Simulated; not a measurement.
Computed results, one entry a study.

Phonon-limited resistivity of Pt-Pd-Pd-Pt stack of (111) layers. The cell holds 4 atoms: 2 Pt and 2 Pd. Cell: a = 2.664 Å, b = 2.664 Å, c = 37.275 Å, α = 90.0°, β = 90.0°, γ = 120.0°. Vacuum lies along c. The calculation used DFT LDA, scalar-relativistic, plane waves, PAW; PAW set soft_1, with cutoff 420 eV, 12×12×1 k-mesh, Methfessel-Paxton occupations, smearing width 0.2 eV, 24×24×1 scattering mesh, 3×3×1 q-mesh, PAW set soft 1 in one of its runs. The run is LDA, q 3×3×1, k 12×12×1, scattering 24×24×1 and the coupling constant λ is 0.922. The log mean phonon energy ħω_log is 8.50 meV. The states at the Fermi level are 7.88 states/eV/spin/cell and the sheet resistance at 300 K is 140 Ω per square. The change between its two finest scattering meshes is λ 23 %, resistivity at 300 K 8 % and the time of that run is 16 min. It took 8 runs, 44 min in all on 4 threads of Arm Neoverse V2, shared host (the runs of this entry). On the last rung that gave a resistivity at the base settings (q 3×3×1, k 12×12×1, scattering 24×24×1), Pt-Pd-Pd-Pt stack of (111) layers has λ = 0.92 and a phonon-limited sheet resistance of 140 Ω per square at 300 K. In doubt: the program doubts the meshes or the phonons of the coupling sums (in some of the runs), which bears on λ, Tc and transport values. Values taken over the cell's volume include its vacuum. The program's warnings: symmetry narrowed by fft grid. No spin–orbit coupling, which matters for Pt. The structure is a hand-built model. By the run's own test, which takes the component that moves most, the resistivity at 300 K moves by 8 % between its two finest scattering meshes, so it is not converged. In the run quoted no mode is imaginary at the wavevectors of the 3×3×1 mesh; another run of the session found or stopped at an imaginary mode. A coarser run stopped at an imaginary mode, so the soft modes hang on the meshes. Only scattering by harmonic phonons counts; impurities, grain boundaries and thermal expansion are left out. The structure was built by hand as an ordered model, and its stability against other phases was not tested.

[Hosts, paths, dates, database ids (printed as entryN), source tags and the programs' standing remarks are cut or masked in the printed files.]
